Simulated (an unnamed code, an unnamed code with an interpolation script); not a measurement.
## SnO2 (Pbcn): quasiparticle bands by Wannier interpolation

Wanted: quasiparticle gap and band widths of SnO2 (Pbcn) over the whole zone.

Calculated with the unnamed code; LDA, Wannier functions and G0W0, plane waves, PAW.

### 1. Starting point

Symmetry: Pbcn, No. 60, orthorhombic system. The conventional cell has a = 4.735 Å, b = 5.751 Å, c = 5.247 Å, α = 90.00°, β = 90.00°, γ = 90.00°. Nearest to Sn lie 6 O at 2.04 to 2.11 Å. Nearest to O lie 3 Sn at 2.04 to 2.11 Å. Farther neighbours and most contacts between anions are not listed.

As a file:

```cif
data_structure
_symmetry_space_group_name_H-M 'Pbcn'
_symmetry_Int_Tables_number 60
_cell_length_a 4.7351
_cell_length_b 5.7509
_cell_length_c 5.2471
_cell_angle_alpha 90.000
_cell_angle_beta 90.000
_cell_angle_gamma 90.000
_cell_volume 142.89
loop_
_atom_site_label
_atom_site_type_symbol
_atom_site_symmetry_multiplicity
_atom_site_Wyckoff_symbol
_atom_site_fract_x
_atom_site_fract_y
_atom_site_fract_z
_atom_site_occupancy
Sn1 Sn 4 c 0.50000 0.66545 0.75000 1
O1 O 8 d 0.73031 0.60712 0.07860 1
```

The cell and positions are those that the Materials Project relaxed with its own functionals (PBE, PBE+U or r2SCAN), kept fixed. This is not the form that SnO2 usually takes at ambient conditions. The default PAW set here is soft_2. Its files were made with PBE.

### 2. LDA bands

Levels along a band path, at the cheap level, show where the edges lie and whether the meshes to come will hold them.

This step: DFT, LDA, plane waves, PAW.

The input, input.yaml:

```yaml
crystal:
  lattice:
    - [4.73514617, 0.0, 0.0]
    - [0.0, 5.75091223, 0.0]
    - [0.0, 0.0, 5.24711425]
  atoms:
    - { symbol: Sn, position: [0.5, 0.66544775, 0.75] }
    - { symbol: Sn, position: [0.0, 0.83455225, 0.25] }
    - { symbol: Sn, position: [0.5, 0.33455225, 0.25] }
    - { symbol: Sn, position: [0.0, 0.16544775, 0.75] }
    - { symbol: O, position: [0.73030504, 0.60712347, 0.07860358] }
    - { symbol: O, position: [0.23030504, 0.89287653, 0.92139642] }
    - { symbol: O, position: [0.76969496, 0.89287653, 0.57860358] }
    - { symbol: O, position: [0.26969496, 0.60712347, 0.42139642] }
    - { symbol: O, position: [0.73030504, 0.39287653, 0.57860358] }
    - { symbol: O, position: [0.23030504, 0.10712347, 0.42139642] }
    - { symbol: O, position: [0.76969496, 0.10712347, 0.07860358] }
    - { symbol: O, position: [0.26969496, 0.39287653, 0.92139642] }
kpoints:
  mp_grid: { grid: [4, 4, 4] }
  band_path:
    path:
      - [[0.0, 0.0, 0.0], [0.5, 0.0, 0.0], [0.5, 0.5, 0.0], [0.0, 0.5, 0.0], [0.0, 0.0, 0.0], [0.0, 0.0, 0.5], [0.5, 0.0, 0.5], [0.5, 0.5, 0.5], [0.0, 0.5, 0.5], [0.0, 0.0, 0.5]]
      - [[0.5, 0.0, 0.0], [0.5, 0.0, 0.5]]
      - [[0.0, 0.5, 0.0], [0.0, 0.5, 0.5]]
      - [[0.5, 0.5, 0.0], [0.5, 0.5, 0.5]]
    npoints: 10
hamiltonian:
  xc: lda
scf:
  occupations: { method: fermi_dirac, width: 0.02 }
  n_extra_bands: 76
output:
  eigenvalues: true
  fatbands: true
```

Command:

```
$ dft run input.yaml --threads 16 --pin off --max-ram 64512MiB --backend cuda --events-out ev --progress --plain --runs-dir out --devices 1 --max-vram 78GiB
```

Numbers of over 12 decimals in the logs are rounded to 6 here.

What it wrote:

```text
scf.n_extra_bands = 76 over 52 filled bands (N_el = 104.0): the run solves 128 bands
GPUs: using 1 of 1 available (devices: 1).
Engine: dft, aarch64-unknown-linux-gnu
Pseudopotentials: kind: paw
Pseudopotential: Sn, paw, valence charge 14, recommended cutoff 420 eV (normal), Sn.paw
Pseudopotential: O, paw, valence charge 6, recommended cutoff 420 eV (normal), O.paw
Functional definition: SPW92
  exchange = slater_x
  correlation = pw_c
concurrent solve slots: 14 of 16 are kept, ahead of what memory takes: no pass of the eigensolver takes more rounds on 14
device memory: the entry about to start is reckoned to put 15.4 GiB on a device that reports 164.4 GiB free (of which the cap on the GPU budget leaves the run 78.0 GiB)
GPU FFT provider: cuFFT
GPU libraries: cuBLAS 13.8.1, cuFFT 12.4.0, cuSOLVER 12.3.2
GPU matrix products: emulated (plane waves: as basis.precision tells), large ones in fixed point in workspaces of 1.00 GiB
Crystal: 12 atoms, lattice volume = 142.886 Å³
Basis set: ecut = 420 eV, 2809 PW (Γ)
Bands: 128, of which v1, the nominal top of the filled ones, is band 52 counted from 1 (51 counted from 0)
Symmetry: 8 space group operations
Space group: Pbcn (ITA 60), of the structure as read, at distance tolerance 5.2e-5 Å
k-points: 27 of 64
Non-local potential: Sn, projectors of the file, l = 0: 2, l = 1: 2, l = 2: 2, l = 3: 2
Non-local potential: O, projectors of the file, l = 0: 2, l = 1: 2, l = 2: 1
PAW form: soft (Blöchl's): semilocal exchange-correlation on the pseudo side does not see the compensation charge
PAW frozen core: Sn, regenerated for the run's functional, and the local potential with it (the file was generated under x = pbe(κ = 0.804, μ = 0.219515), c = pbe(β = 0.066725))
PAW frozen core: O, regenerated for the run's functional, and the local potential with it (the file was generated under x = pbe(κ = 0.804, μ = 0.219515), c = pbe(β = 0.066725))
PAW one-centre angular grid: Sn, 590 points (default); XC on 64 Gauss nodes
PAW one-centre angular grid: O, 110 points (default); XC on 64 Gauss nodes
Initial density: superposition of atomic densities (neutral atoms: chi_scale 0, normalization atom), corrected by the library's trained network
Initial wavefunctions: pseudopotential atomic-orbital guess
GPU buffer pool allocated for 46080 grid points (all kernels)
GPU transforms: local potential and band sums: pruned to the plane-wave sphere, on 32×40×36
Functional: x = slater, c = lda
SCF iter   1: F=—  HF=-27960.657342 eV  |F-HF|=—  |Δ(HF+E_count)|=         —  Δρ=1.92e-2  dr2=4.38e-1  ethr=1.77e-3  ⟨swp⟩=6.0  Hψ=16955  notcnv=0  defer=1157
preconditioner: auto → Resta (q_TF=auto, 2.588 Å⁻¹)  ε∞=2.0  [insulator: Δε(μ)=1.085 eV  Ē_g=32.105 eV  σ=0.020 eV  W_gap=1.00  n_scr=38 (ndim 8)  ℏωp=31.7 eV  f_vac=0.028  D(μ)=0.00/eV (n_scr^D=0)  ε∞_Penn≈2.0]
SCF iter   2: F=—  HF=-27960.533483 eV  |F-HF|=—  |Δ(HF+E_count)|=   1.24e-1  Δρ=5.96e-3  dr2=1.98e-2  ethr=4.21e-4  ⟨swp⟩=2.7  Hψ=4753  notcnv=0  defer=1938
SCF iter   3: F=—  HF=-27960.526470 eV  |F-HF|=—  |Δ(HF+E_count)|=   7.01e-3  Δρ=2.07e-3  dr2=3.33e-3  ethr=1.90e-5  ⟨swp⟩=3.0  Hψ=3062  notcnv=0  defer=1938
SCF iter   4: F=—  HF=-27960.525541 eV  |F-HF|=—  |Δ(HF+E_count)|=   9.29e-4  Δρ=6.28e-4  dr2=3.06e-4  ethr=3.20e-6  ⟨swp⟩=2.0  Hψ=2517  notcnv=0  defer=1938
SCF iter   5: F=—  HF=-27960.525153 eV  |F-HF|=—  |Δ(HF+E_count)|=   3.89e-4  Δρ=6.52e-5  dr2=4.68e-6  ethr=2.94e-7  ⟨swp⟩=2.0  Hψ=2879  notcnv=0  defer=1938
SCF iter   6: F=—  HF=-27960.525310 eV  |F-HF|=—  |Δ(HF+E_count)|=   1.57e-4  Δρ=8.32e-6  dr2=6.95e-8  ethr=9.62e-11  ⟨swp⟩=11.6  Hψ=23907  notcnv=0
SCF iter   7: F=-27960.525310 eV  HF=-27960.525310 eV  |F-HF|=1.07e-9  |Δ(HF+E_count)|=  8.73e-11  Δρ=1.34e-6  dr2=2.27e-9  ethr=6.69e-11  ⟨swp⟩=1.0  Hψ=6073  notcnv=0
SCF 1 converged in 7 iterations: F = -27960.525310 eV  dr2 = 2.27e-9
[...]
device memory: the entry about to start is reckoned to put 13.1 GiB on a device that reports 164.4 GiB free (of which the cap on the GPU budget leaves the run 78.0 GiB)
NSCF: frozen V_eff on 124 k-points
SCF converged after 7 iterations
Free energy (F): -27960.525310 eV
Harris-Foulkes:  -27960.525310 eV  (|F-HF|=1.07e-9)
Internal energy: -27960.525310 eV  (E = F + TS)
E sigma→0 (E₀):  -27960.525310 eV
Fermi energy:    9.490123 eV
--- Per-component energies (eV) ---
  E_band       = -256.173397
  E_kinetic    = 2157.038203
  E_local      = -5603.921791  (includes V_loc(G=0)·N_el)
  E_nonlocal   = 301.003487
  E_hartree    = 2901.895305
  E_xc         = -2082.830061
  E_vxc        = -1127.330356  (∫ρ·V_xc dr)
  E_paw        = -17203.365685  (= ΣΔE_a)
  E_vpaw       = -1786.775154  (= ΣTr[D̂ρ^β])
  E_aug_tail   = 0.020110  (compensation charges beyond the density's cutoff)
  E_ewald      = -8432.839844
  E_core_change = 2.474965  (= ΣΔE_core)
  E_smearing   = -0.000000  (= −TS)
  E_closure    = 0.000000  (closes the sum)
  Σ components = -27960.525310   (vs F -27960.525310, Δ=0.00e0)
--- Band table (eV; the first three rows and the last of 27) ---
  k-point 0: bands = [... 48 lower, 8.2683, 8.7092, 8.7420, 8.8535, 10.0977, 14.8353, 14.8866, 15.4779, ... 72 higher]
  k-point 1: bands = [... 48 lower, 8.2825, 8.6998, 8.7254, 8.7470, 11.3584, 14.4800, 14.8170, 15.3202, ... 72 higher]
  k-point 2: bands = [... 48 lower, 8.6302, 8.6302, 8.6913, 8.6913, 13.1642, 13.1642, 14.8612, 14.8612, ... 72 higher]
  k-point 26: bands = [... 48 lower, 8.5059, 8.5059, 8.5059, 8.5059, 14.1092, 14.1092, 14.1092, 14.1092, ... 72 higher]
```

Wall time 6.2 s (1 × NVIDIA GB200 (shared by 2 runs) with 16 threads of Arm Neoverse V2, shared host); peak memory 1.2 GiB; 76 s of CPU time.

Numbers from this step:

```
filled bands         : 52
gap                  : 1.223 eV
valence top at       : k = (0.400, 0.000, 0.000)
conduction bottom at : Γ
least direct gap     : 1.244 eV
```

The gap is indirect, with the least direct gap 0.02 eV higher.

### 3. Wannier functions (O:2p Sn:5s Sn:5p) on 8×8×8

Localised functions give a small Hamiltonian that interpolates between mesh points at no cost.

This step: maximally localised Wannier functions, LDA, plane waves, PAW.

input.yaml, the sections that differ from step 2:

```yaml
kpoints:
  mp_grid: { grid: [4, 4, 4] }
scf:
  occupations: { method: fixed }
  n_extra_bands: 76
output:
  wannier:
    kmesh: [8, 8, 8]
    projections:
      - { species: O, l: p, shell: 2 }
      - { species: Sn, l: s, shell: 5 }
      - { species: Sn, l: p, shell: 5 }
    minimise: true
    write_hr: true
    seedname: w
    conv_tol: 1.0e-06
    max_iter: 20000
    stability_check: false
    disentanglement:
      window: [0.81, 22.04]
      frozen_window: [0.81, 13.1]
      conv_tol: 1.0e-08
# crystal, hamiltonian: as in step 2
```

What it wrote:

```text
[...]
GPUs: using 1 of 1 available (devices: 1).
[...]
Crystal: 12 atoms, lattice volume = 142.886 Å³
Basis set: ecut = 420 eV, 2809 PW (Γ)
Bands: 128, of which v1, the nominal top of the filled ones, is band 52 counted from 1 (51 counted from 0)
Symmetry: 8 space group operations
[...]
k-points: 27 of 64
[...]
SCF iter   1: F=—  HF=-27960.657348 eV  |F-HF|=—  |Δ(HF+E_count)|=         —  Δρ=1.92e-2  dr2=4.38e-1  ethr=1.77e-3  ⟨swp⟩=5.0  Hψ=11950  notcnv=0  defer=1986
[...]
SCF iter   7: F=-27960.525310 eV  HF=-27960.525310 eV  |F-HF|=2.50e-9  |Δ(HF+E_count)|=   7.62e-8  Δρ=2.06e-6  dr2=4.67e-9  ethr=9.62e-11  ⟨swp⟩=14.0  Hψ=26631  notcnv=0
SCF 1 converged in 7 iterations: F = -27960.525310 eV  dr2 = 4.67e-9
[...]
NSCF: frozen V_eff on 27 k-points
the band table was solved once the SCF had ended and its energy, with any forces and stress, was formed, with the checks that follow a solve (12345 applications of the Hamiltonian). They found nothing against the state; the energy, forces and stress were not computed again (output.eigenvalues in the input reference)
[...]
SCF converged after 7 iterations
[...]
k-point 26: bands = [... 48 lower, 8.5059, 8.5059, 8.5059, 8.5059, 14.1092, 14.1092, 14.1092, 14.1092, ... 6 higher]
Wannier search: line search 1 of at most 20000: gauge-dependent spread (as the search counts it) 14.3265813 Å², largest recent change 1.0e0 Å² against conv_tol 1.0e-6 Å², 0 stops escaped
[...]
WARN: <dir> 872 periodic images of 872 elements of H(R) lie 4.88e-4 to 1.95e-3 Å beyond their element's nearest image, near the 9.77e-4 Å window within which an element is shared among its images; whether they share it moves the interpolated H(k) by 2.4e-3 eV (Frobenius norm, root mean square over the Brillouin zone); at the model's own mesh points H(k) does not change
```

The job ended after 28 s (1 × NVIDIA GB200 (shared by 2 runs) with 16 threads; peak memory 2.1 GiB).

Numbers from this step:

```yaml
gauge_invariant_spread: 50.73 Å²
diagonal_spread: 0.02984 Å²
off_diagonal_spread: 4.774 Å²
total_spread: 55.54 Å²
least_projectability: 0.3310
localisation_steps: 1471
disentanglement_steps: 332
r_m_s_interpolation_error: 1.88e-4 eV
r_m_s_error_near_the_gap: 2.18e-4 eV
```

Near the gap the model misses directly solved bands by 0.2 meV r.m.s. and by 5 meV at most in the window tested. This tests the starting bands, not the corrections carried with them.

Wannier functions, by row:

```
function   x (Å)  y (Å)  z (Å)  spread (Å²)  nearest atom  distance (Å)
       1   3.441  3.492  0.396        0.763            O5         0.024
       2   3.463  3.496  0.416        0.809            O5         0.007
       3   3.457  3.479  0.422        0.768            O5         0.016
       4   1.073  5.134  4.851        0.763            O6         0.024
       5   1.095  5.131  4.831        0.809            O6         0.007
       6   1.089  5.148  4.825        0.768            O6         0.016
       7   3.662  5.134   3.02        0.763            O7         0.024
       8    3.64  5.131  3.039        0.809            O7         0.007
       9   3.646  5.148  3.046        0.768            O7         0.016
      10   1.295  3.492  2.227        0.763            O8         0.024
      11   1.272  3.496  2.208        0.809            O8         0.007
      12   1.278  3.479  2.202        0.768            O8         0.016
      13   3.441  2.259   3.02        0.763            O9         0.024
      14   3.463  2.255  3.039        0.809            O9         0.007
      15   3.457  2.272  3.046        0.768            O9         0.016
      16   1.073  0.617  2.227        0.763           O10         0.024
      17   1.095   0.62  2.208        0.809           O10         0.007
      18   1.089  0.603  2.202        0.768           O10         0.016
      19   3.662  0.617  0.396        0.763           O11         0.024
      20    3.64   0.62  0.416        0.809           O11         0.007
      21   3.646  0.603  0.422        0.768           O11         0.016
      22   1.295  2.259  4.851        0.763           O12         0.024
      23   1.272  2.255  4.831        0.809           O12         0.007
      24   1.278  2.272  4.825        0.768           O12         0.016
      25   1.879  3.551  4.215        2.473           Sn1         0.627
      26   0.489  5.075  1.592        2.473           Sn2         0.627
      27    1.88    2.2  1.592        2.472           Sn3         0.627
      28   0.488  0.676  4.215        2.473           Sn4         0.627
      29   2.753  4.386  4.411        2.129           Sn1         0.829
      30   2.857  3.552  3.655        2.475           Sn1         0.627
      31   1.981  4.386  3.459        2.128           Sn1         0.829
      32  -0.386  4.241  1.788        2.129           Sn2         0.829
      33  -0.489  5.074  1.032        2.474           Sn2         0.627
      34   0.386  4.241  0.836        2.128           Sn2         0.829
      35   2.753  1.365  1.788        2.129           Sn3         0.829
      36   2.857  2.198  1.031        2.476           Sn3         0.627
      37   1.981  1.365  0.836        2.128           Sn3          0.83
      38  -0.386   1.51  4.412        2.129           Sn4         0.829
      39  -0.489  0.677  3.655        2.475           Sn4         0.627
      40   0.387   1.51   3.46        2.128           Sn4         0.829
```

Frozen up to 4.22 eV; above it the model need not follow the bands. The electronic bands at the labelled points (eV, zero at the valence-band top):

```
    point  band 49  band 50  band 51  band 52  band 53  band 54  band 55  band 56
        Γ    -0.61    -0.17    -0.13    -0.02     1.22     6.17     6.18     6.60
  halfway    -0.58    -0.42    -0.06    -0.05     2.58     5.15     5.79     5.89
        X    -0.28    -0.28    -0.05    -0.05     4.38     4.38     5.08     5.08
  halfway    -0.45    -0.45    -0.13    -0.13     4.61     4.61     5.46     5.46
        S    -0.59    -0.59    -0.19    -0.19     4.81     4.81     5.89     5.89
  halfway    -0.48    -0.48    -0.24    -0.24     4.33     4.33     6.38     6.38
        Y    -0.91    -0.91    -0.10    -0.10     3.93     3.93     6.86     6.86
  halfway    -0.71    -0.56    -0.12    -0.11     2.30     5.42     6.45     6.91
        Γ    -0.61    -0.17    -0.13    -0.02     1.22     6.17     6.18     6.60
  halfway    -0.59    -0.17    -0.15    -0.13     2.48     5.70     6.03     6.47
        Z    -0.24    -0.24    -0.18    -0.18     4.30     4.30     5.99     5.99
  halfway    -0.49    -0.49    -0.06    -0.06     4.20     4.20     5.79     5.79
        U    -0.24    -0.24    -0.24    -0.24     4.79     4.79     4.79     4.79
  halfway    -0.32    -0.32    -0.32    -0.32     5.01     5.01     5.01     5.01
        R    -0.37    -0.37    -0.37    -0.37     5.24     5.24     5.24     5.24
  halfway    -0.62    -0.62    -0.11    -0.11     4.95     4.95     5.65     5.65
        T    -0.32    -0.32    -0.32    -0.32     5.38     5.38     5.38     5.38
  halfway    -0.39    -0.39    -0.26    -0.26     4.69     4.69     5.83     5.83
        Z    -0.24    -0.24    -0.18    -0.18     4.30     4.30     5.99     5.99
jump to X    -0.28    -0.28    -0.05    -0.05     4.38     4.38     5.08     5.08
  halfway    -0.31    -0.31    -0.10    -0.10     4.67     4.67     4.98     4.98
        U    -0.24    -0.24    -0.24    -0.24     4.79     4.79     4.79     4.79
jump to Y    -0.91    -0.91    -0.10    -0.10     3.93     3.93     6.86     6.86
  halfway    -0.58    -0.58    -0.10    -0.10     4.34     4.34     6.43     6.43
        T    -0.32    -0.32    -0.32    -0.32     5.38     5.38     5.38     5.38
jump to S    -0.59    -0.59    -0.19    -0.19     4.81     4.81     5.89     5.89
```

The same for Kohn-Sham, solved directly:

```
point  band 49  band 50  band 51  band 52  band 53  band 54  band 55  band 56
    Γ    -0.61    -0.17    -0.13    -0.02     1.22     5.96     6.01     6.60
    X    -0.28    -0.28    -0.05    -0.05     4.38     4.38     5.06     5.06
    S    -0.59    -0.59    -0.19    -0.19     4.81     4.81     5.88     5.88
    Y    -0.91    -0.91    -0.10    -0.10     3.93     3.93     6.66     6.66
    Γ    -0.61    -0.17    -0.13    -0.02     1.22     5.96     6.01     6.60
    Z    -0.24    -0.24    -0.18    -0.18     4.29     4.29     5.99     5.99
    U    -0.24    -0.24    -0.24    -0.24     4.79     4.79     4.79     4.79
    R    -0.37    -0.37    -0.37    -0.37     5.23     5.23     5.23     5.23
    T    -0.32    -0.32    -0.32    -0.32     5.36     5.36     5.36     5.36
    Z    -0.24    -0.24    -0.18    -0.18     4.29     4.29     5.99     5.99
    X    -0.28    -0.28    -0.05    -0.05     4.38     4.38     5.06     5.06
    U    -0.24    -0.24    -0.24    -0.24     4.79     4.79     4.79     4.79
    Y    -0.91    -0.91    -0.10    -0.10     3.93     3.93     6.66     6.66
    T    -0.32    -0.32    -0.32    -0.32     5.36     5.36     5.36     5.36
```

(Continued in part 2 of 3.)

[Paths, hosts, dates, memory and timing lines, banners, echoed tables and standing remarks are left out of the program output.]

[Logs are printed without paths, hosts, clocks, repeated set-up lines and the standing remarks that a program may print on its own settings, such as how far it seeks lower states.]

[Runs of the session that timed out or met a known fault of the program may be left out.]

[Hosts, paths, dates, database ids (printed as entryN), source tags and the programs' standing remarks are cut or masked in the printed files.]
